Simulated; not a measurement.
# HfS2 monolayer (1T): modes against biaxial strain in the plane of the sheet, part 2 of 3

Wanted: the shifts of the zone-centre modes of HfS2 monolayer (1T) with strain.

DFT PBE, scalar-relativistic, plane waves, PAW; PAW set soft_1.

So far: Starting point; Relaxation.

## Step 3: Tight relaxation

Phonons need small forces and stress, so the relaxation is finished with tight tolerances on 9×9×1 k points.

Contents of input.yaml:

```yaml
crystal:
  lattice:
    - [3.6523977563, 0.0, 0.0]
    - [-1.8261988781, 3.1630692417, 0.0]
    - [0.0, 0.0, 29.504]
  atoms:
    - { symbol: Hf, position: [0.0, 0.0, 0.3389370933] }
    - { symbol: S, position: [0.3333333333, 0.6666666667, 0.3879551057] }
    - { symbol: S, position: [0.6666666667, 0.3333333333, 0.2899190809] }
  periodic: [true, true, false]
kpoints:
  mp_grid: { grid: [9, 9, 1] }
hamiltonian:
  xc: pbe
  pseudopotentials: { kind: paw, paw: { folder: soft_1 } }
scf:
  occupations: { method: fixed }
output:
  forces: true
  stress: true
  eigenvalues: true
  write_density: true
  write_potential: true
  elf: true
  volumetric_format: npy
relax:
  adjacent_minimum: "off"
  f_tol: 0.001
  max_steps: 60
  cell: { stress_2d_tol: 0.002 }
```

The run is started by

```bash
$ dft run input.yaml --threads 4 --pin off --max-ram 16384MiB --backend cpu --events-out ev --progress --plain --runs-dir out
```

Numbers of over 12 decimals in the logs are rounded to 6 here.

The log of the run:

```text
[...]
Crystal: 3 atoms, lattice volume = 340.853 Å³
Basis set: ecut = 420 eV, 6555 PW (Γ), exchange–correlation on 50×50×400 points (8 copies of the dense FFT grid, shifted against one another)
Bands: 23, of which v1, the nominal top of the filled ones, is band 19 counted from 1 (18 counted from 0)
Symmetry: 12 space group operations
[...]
k-points: 12 of 81
[...]
--- Relaxed structure (2 steps of the walk, 2 accepted, 1 SCFs on fresh bases) ---
[...]
cell:  # Å, volume = 340.7658 Å³
    - [3.651928, -2.8863842882974506e-11, 0]
    - [-1.825964, 3.162663, 0]
    - [0, 0, 29.504]
  atoms:
    - { symbol: Hf, position: [0, 0, 0.3389370933] }
    - { symbol: S, position: [0.333333, 0.666667, 0.387958] }
    - { symbol: S, position: [0.666667, 0.333333, 0.289916] }
[key lines of the parts left out:]
SCF converged after 10 iterations
Free energy (F): -17531.048047 eV
Fermi energy:    -6.405317 eV
P = ½ c Tr σ = 0.0007 N/m
```

The job ended after 6 s (4 threads of Arm Neoverse V2, shared host; peak memory 0.66 GiB; 22 s of CPU time).

Little changed from the start: no atom moved by 0.005 Å and no cell edge by 0.1 %.

Numbers from this step:

```
gap on the k-mesh : 1.326 eV
area per atom     : 3.85 Å²
```

Electrostatic potential energy in the ac plane at fractional y = 0.000, with atoms of Hf within 0.2 Å of it. With pseudopotentials it is smooth inside the atoms' cores, unlike the true potential.

Ten even steps from '0' (-20 eV) to '9' (0 eV), each cell a mean:
```
99999999999999
99999999999999
99999999999999
99999999999999
99999999999999
99999999999999
99999999999999
99999999999999
99999999999999
99999999999999
99999999999999
99999999999999
99999999999999
99999999999999
66777776777776
00003677752000
11235677765321
99998888889999
99999999999999
99999999999999
99999999999999
99999999999999
99999999999999
99999999999999
```
Columns run along a (3.7 Å; values clipped at the 3rd and 97th percentile), rows up along c (29.5 Å). Atoms in or near the plane, at fractional coordinates: Hf at (0.00, 0.34).

Valence density in the ac plane at fractional y = 0.000, with atoms of Hf within 0.2 Å of it. It is the smooth field of the valence electrons, not physical close to the nuclei.

Ten steps, logarithmic in the rise over the least value, from '_' (0 e/Å³) to '@' (26 e/Å³), each cell a mean:
```
____________________________
____________________________
____________________________
____________________________
____________________________
____________________________
____________________________
____________________________
____________________________
____________________________
____________________________
____________________________
____________________________
____________________________
________..............______
@@%%**--............::==##@@
**++--::..............::==**
__________........__________
____________________________
____________________________
____________________________
____________________________
____________________________
____________________________
```
Columns run along a (3.7 Å), rows up along c (29.5 Å). Atoms in or near the plane, at fractional coordinates: Hf at (0.00, 0.34).

ELF in the ac plane at fractional y = 0.000, with atoms of Hf within 0.2 Å of it. It is the smooth field of the valence electrons, not physical close to the nuclei.

Ten even steps from '0' (0.00) to '9' (0.77), each cell a mean:
```
00000000000000
00000000000000
00000000000000
00000000000000
00000000000000
00000000000000
00000000000000
00000000000000
00000000000000
00000000000000
00000000000000
00000000000000
00000000000000
00012455432000
01147999987310
99842345422589
55434688764345
00136889875310
00000122110000
00000000000000
00000000000000
00000000000000
00000000000000
00000000000000
```
Columns run along a (3.7 Å), rows up along c (29.5 Å). Atoms in or near the plane, at fractional coordinates: Hf at (0.00, 0.34).

The largest force component left is 0.43 meV/Å, within the tolerances set.

## Step 4: Zone-centre response at rest

The force constants come from the linear response of the density to a displacement.

The modes at rest are the reference of the series.

input.yaml, the sections that differ from step 3:

```yaml
crystal:
  lattice:
    - [3.6519282786, 0.0, 0.0]
    - [-1.8259641393, 3.1626626621, 0.0]
    - [0.0, 0.0, 29.504]
  atoms:
    - { symbol: Hf, position: [0.0, 0.0, 0.3389370933] }
    - { symbol: S, position: [0.3333333333, 0.6666666667, 0.3879577897] }
    - { symbol: S, position: [0.6666666667, 0.3333333333, 0.2899163969] }
  periodic: [true, true, false]
output:
  eigenvalues: true
phonons:
  method: dfpt
# kpoints, hamiltonian, scf: as in step 3
# relax: removed
```

The log of the run:

```text
Warning: crystal.symmetry: narrowed to the stabiliser of the run's FFT grids — unitary ops 12 → 6. A phonons.method: dfpt run fills in the rows of the dynamical matrix that it does not solve by its symmetry operations, which is exact only for operations that map its FFT grids onto themselves: filled in by any other, the frequencies could depend on the order in which like atoms are typed, or, by more than the grids' own error, on where the crystal sits among the grids' points. Excluded: 6 operations. The run can therefore solve more perturbations, solve them on more k-points, or both, and cost more. [rest of the remark cut]
[...]
Crystal: 3 atoms, lattice volume = 340.766 Å³
Basis set: ecut = 420 eV, 6543 PW (Γ), exchange–correlation on 50×50×400 points (8 copies of the dense FFT grid, shifted against one another)
Bands: 23, of which v1, the nominal top of the filled ones, is band 19 counted from 1 (18 counted from 0)
Symmetry: 12 space group operations
k-points: 25 of 81 (irreducible under 2 space group operations, time reversal used)
[...]
SCF iter   1: F=—  HF=-17531.973041 eV  |F-HF|=—  |Δ(HF+E_count)|=         —  Δρ=2.37e-2  dr2=3.15e0  ethr=3.10e-3  ⟨swp⟩=7.7  Hψ=3411  notcnv=0  defer=42
[...]
SCF iter  11: F=-17531.048047 eV  HF=-17531.048047 eV  |F-HF|=6.18e-11  |Δ(HF+E_count)|=  1.93e-10  Δρ=1.17e-7  dr2=4.40e-11  ethr=1.00e-12  ⟨swp⟩=20.6  Hψ=7338  notcnv=0
SCF 1 converged in 11 iterations: F = -17531.048047 eV  dr2 = 4.40e-11
[...]
DFPT response loops at Γ: preconditioner auto → none (the input reference at scf.mixing.eps_inf says where Resta's filter doesn't serve); β = 0.50; Broyden in place of MSR1
SCF converged after 11 iterations
Free energy (F): -17531.048047 eV
[...]
Internal energy: -17531.048047 eV  (E = F + TS)
E sigma→0 (E₀):  -17531.048047 eV
Fermi energy:    -6.405305 eV
[...]
--- Band table (eV; the first three rows and the last of 25) ---
  k-point 0: bands = [... 15 lower, -9.0040, -7.2329, -6.4053, -6.4053, -4.3328, -4.3328, -3.5881, -1.0928]
  k-point 1: bands = [... 15 lower, -8.9320, -7.2155, -6.9805, -6.7212, -4.3315, -3.9292, -3.3196, -1.3217]
  k-point 2: bands = [... 15 lower, -8.7857, -8.5032, -7.1988, -6.8468, -4.6210, -3.2351, -2.8326, -1.4897]
  k-point 24: bands = [... 15 lower, -8.9064, -8.5999, -8.3744, -7.3399, -3.8417, -3.4540, -2.2554, -1.2421]
--- Phonons (Γ-DFPT): 6 representative perturbations + reference, on 25 of 81 k-points (Σ response iterations 26) ---
  ASR residual: 1.553e-4 → 0.000e0 eV/Å²; symmetrization residual: 1.437e-5 eV/Å²
  The last average, over the group as it would stand without the narrowing to the FFT grids, took up to 8.978e-7 eV/Å² of the zone centre's force constants
  ASR residual per site (eV/Å²): 8.87e-5 1.51e-4 1.55e-4
  Γ frequencies (cm⁻¹): 0.00 0.00 0.00 141.36 141.36 250.03 250.03 313.17 314.17
  non-analytic LO–TO correction: not included (Born effective charges unavailable; polar crystals: no LO–TO splitting at Γ)
```

Run time: 35 s. Hardware: 4 threads; peak memory 1.1 GiB; 2.2 min of CPU time.

This step gave:

```
sum-rule residual before enforcement                    : 1.55e-4 eV/Å²
point group                                             : -3m
highest optical mode at the zone centre (no LO-TO term) : 314.2 cm⁻¹
lowest optical zone-centre mode                         : 141.4 cm⁻¹
```

Without the LO-TO term. Patterns of degenerate modes are one choice out of their space. Modes at Γ, with each element's share of the kinetic energy:

```tsv
mode	frequency (cm⁻¹)	symmetry	Hf %	S %
1	0.0	acoustic	74	26
2	0.0	acoustic	74	26
3	0.0	acoustic	74	26
4	141.4	Eu	26	74
5	141.4	Eu	26	74
6	250.0	Eg	0	100
7	250.0	Eg	0	100
8	313.2	A2u	26	74
9	314.2	A1g	0	100
```

Displacements in mode 4 (141.4 cm⁻¹), the largest set to 1:
```
Hf1  0.00 -0.36  0.00
S2   0.00  1.00  0.00
S3   0.00  1.00  0.00
```

Displacements in mode 9 (314.2 cm⁻¹), the largest set to 1:
```
Hf1  0.00  0.00  0.00
S2   0.00  0.00 -1.00
S3   0.00  0.00  1.00
```

Before it was imposed, the acoustic sum rule was missed by 1.6e-4 eV/Å². Small misses are needed for a sound result but don't prove that mesh and cutoff are converged. The lowest optical mode is real, 141 cm⁻¹.

## Step 5: Relaxation of a member: biaxial strain of +5 % in the plane of the sheet

The cell takes a biaxial strain of +5 % in the plane of the sheet. The cell is held, and the atoms relax in it.

Contents of input.yaml:

```yaml
crystal:
  lattice:
    - [3.8345246925, 0.0, 0.0]
    - [-1.9172623463, 3.3207957952, 0.0]
    - [0.0, 0.0, 29.504]
  atoms:
    - { symbol: Hf, position: [0.0, 0.0, 0.3389370933] }
    - { symbol: S, position: [0.3333333333, 0.6666666667, 0.3856289049] }
    - { symbol: S, position: [0.6666666667, 0.3333333333, 0.2922452817] }
  periodic: [true, true, false]
kpoints:
  mp_grid: { grid: [9, 9, 1] }
hamiltonian:
  xc: pbe
  pseudopotentials: { kind: paw, paw: { folder: soft_1 } }
scf:
  occupations: { method: gaussian, width: 0.02 }
output:
  forces: true
  stress: true
  eigenvalues: true
relax:
  adjacent_minimum: "off"
  f_tol: 0.001
  max_steps: 60
```

The log of the run:

```text
[...]
--- Relaxed structure (4 steps of the walk, 3 accepted, 0 SCFs on fresh bases) ---
  F+E_penalty+E_count = -17530.89523598 eV   max|allowed force component| = 3.688e-5 eV/Å
  cell:  # Å, volume = 375.6943 Å³
    - [3.834525, 2.8867439947756657e-11, 0.0]
    - [-1.917262, 3.320796, 0.0]
    - [0.0, 0.0, 29.504]
  atoms:
    - { symbol: Hf, position: [0, 0, 0.3389370933] }
    - { symbol: S, position: [0.333333, 0.666667, 0.385017] }
    - { symbol: S, position: [0.666667, 0.333333, 0.292858] }
[key lines of the parts left out:]
SCF converged after 5 iterations
Free energy (F): -17530.895236 eV
Fermi energy:    -5.773136 eV
P = ½ c Tr σ = -3.8269 N/m
```

Run time: 6.4 s. Hardware: 4 threads; peak memory 0.66 GiB; 24 s of CPU time.

The steps of the relaxation:

```tsv
step	energy less that of the first step (eV)	largest force component (eV/Å)
1	0.0000	0.1726
2	0.0041	0.2658
3	-0.0031	0.0050
4	-0.0031	0.0000
```

Relaxation step 2 was tried and not accepted.

Forces are held to the 12 operations that the run works with; a distortion that breaks them can't arise in this run.

The atoms that moved most (Å):

```tsv
atom	dx	dy	dz	length
S3	0.000	0.000	0.018	0.018
S2	0.000	0.000	-0.018	0.018
```

The relaxed structure:

```xyz
3
Lattice="3.8345 0.0000 0.0000 -1.9173 3.3208 0.0000 0.0000 0.0000 29.5040" Properties=species:S:1:pos:R:3
Hf    0.0000    0.0000   10.0000
S     0.0000    2.2139   11.3595
S     1.9173    1.1069    8.6405
```

This step gave:

```
gap on the k-mesh : 1.815 eV
area per atom     : 4.245 Å²
```

The largest force component left is 0.037 meV/Å.

## Step 6: Zone-centre modes of the member: biaxial strain of +5 % in the plane of the sheet

The zone-centre modes follow for biaxial strain of +5 % in the plane of the sheet.

input.yaml, the sections that differ from step 5:

```yaml
crystal:
  lattice:
    - [3.8345246925, 0.0, 0.0]
    - [-1.9172623463, 3.3207957952, 0.0]
    - [0.0, 0.0, 29.504]
  atoms:
    - { symbol: Hf, position: [0.0, 0.0, 0.3389370933] }
    - { symbol: S, position: [0.3333333333, 0.6666666667, 0.385016602] }
    - { symbol: S, position: [0.6666666667, 0.3333333333, 0.2928575846] }
  periodic: [true, true, false]
scf:
  occupations: { method: fixed }
output:
  eigenvalues: true
phonons:
  method: dfpt
# kpoints, hamiltonian: as in step 5
# relax: removed
```

The log of the run:

```text
[...]
Crystal: 3 atoms, lattice volume = 375.694 Å³
Basis set: ecut = 420 eV, 7311 PW (Γ), exchange–correlation on 54×54×400 points (8 copies of the dense FFT grid, shifted against one another)
Bands: 23, of which v1, the nominal top of the filled ones, is band 19 counted from 1 (18 counted from 0)
Symmetry: 12 space group operations
k-points: 25 of 81 (irreducible under 2 space group operations, time reversal used)
[...]
SCF iter   1: F=—  HF=-17532.016570 eV  |F-HF|=—  |Δ(HF+E_count)|=         —  Δρ=2.39e-2  dr2=3.91e0  ethr=3.10e-3  ⟨swp⟩=7.1  Hψ=3095  notcnv=0  defer=44
[...]
SCF iter  11: F=-17530.895236 eV  HF=-17530.895236 eV  |F-HF|=4.73e-11  |Δ(HF+E_count)|=   1.43e-9  Δρ=1.11e-7  dr2=4.65e-11  ethr=1.00e-12  ⟨swp⟩=23.0  Hψ=6727  notcnv=0
SCF 1 converged in 11 iterations: F = -17530.895236 eV  dr2 = 4.65e-11
[...]
SCF converged after 11 iterations
Free energy (F): -17530.895236 eV
[...]
Internal energy: -17530.895236 eV  (E = F + TS)
E sigma→0 (E₀):  -17530.895236 eV
Fermi energy:    -6.680710 eV
[...]
--- Band table (eV; the first three rows and the last of 25) ---
  k-point 0: bands = [... 15 lower, -9.3024, -7.0321, -6.6927, -6.6927, -4.5589, -4.5589, -3.6710, -1.2370]
  k-point 1: bands = [... 15 lower, -9.2275, -7.3818, -6.9631, -6.8416, -4.5021, -4.2103, -3.3913, -1.5049]
  k-point 2: bands = [... 15 lower, -9.0486, -8.4175, -7.4140, -6.7092, -4.6295, -3.5944, -2.9801, -1.7912]
  k-point 24: bands = [... 15 lower, -9.0113, -8.4356, -8.2833, -7.1657, -4.0243, -3.4930, -3.0180, -1.5080]
[...]
ASR residual: 1.600e-4 → 0.000e0 eV/Å²; symmetrization residual: 1.789e-5 eV/Å²
[...]
ASR residual per site (eV/Å²): 6.10e-5 1.60e-4 1.59e-4
  Γ frequencies (cm⁻¹): 0.00 0.00 0.00 119.90 119.90 245.70 245.70 279.19 285.56
[...]
```

It took 48 s on 4 threads; peak memory 1.2 GiB.

This step gave:

```
sum-rule residual before enforcement                    : 1.60e-4 eV/Å²
highest optical mode at the zone centre (no LO-TO term) : 285.6 cm⁻¹
lowest optical zone-centre mode                         : 119.9 cm⁻¹
```

Without the LO-TO term. Patterns of degenerate modes are one choice out of their space. The modes at Γ (shares of kinetic energy by element, %):

```tsv
mode	frequency (cm⁻¹)	symmetry	Hf %	S %
1	0.0	acoustic	74	26
2	0.0	acoustic	74	26
3	0.0	acoustic	74	26
4	119.9	Eu	26	74
5	119.9	Eu	26	74
6	245.7	Eg	0	100
7	245.7	Eg	0	100
8	279.2	A2u	26	74
9	285.6	A1g	0	100
```

The lowest optical mode is real, 120 cm⁻¹, and the highest lies at 285.6 cm⁻¹.

For the highest optical mode at the zone centre (no LO-TO term), step 4 gave 314 cm⁻¹; this run, with strain 5 %, gives 286 cm⁻¹ (-9 %).

(Part 2 of 3 ends here.)

[Logs are printed without paths, hosts, clocks, repeated set-up lines and the standing remarks that a program may print on its own settings, such as how far it seeks lower states.]

[Hosts, paths, dates, database ids (printed as entryN), source tags and the programs' standing remarks are cut or masked in the printed files.]
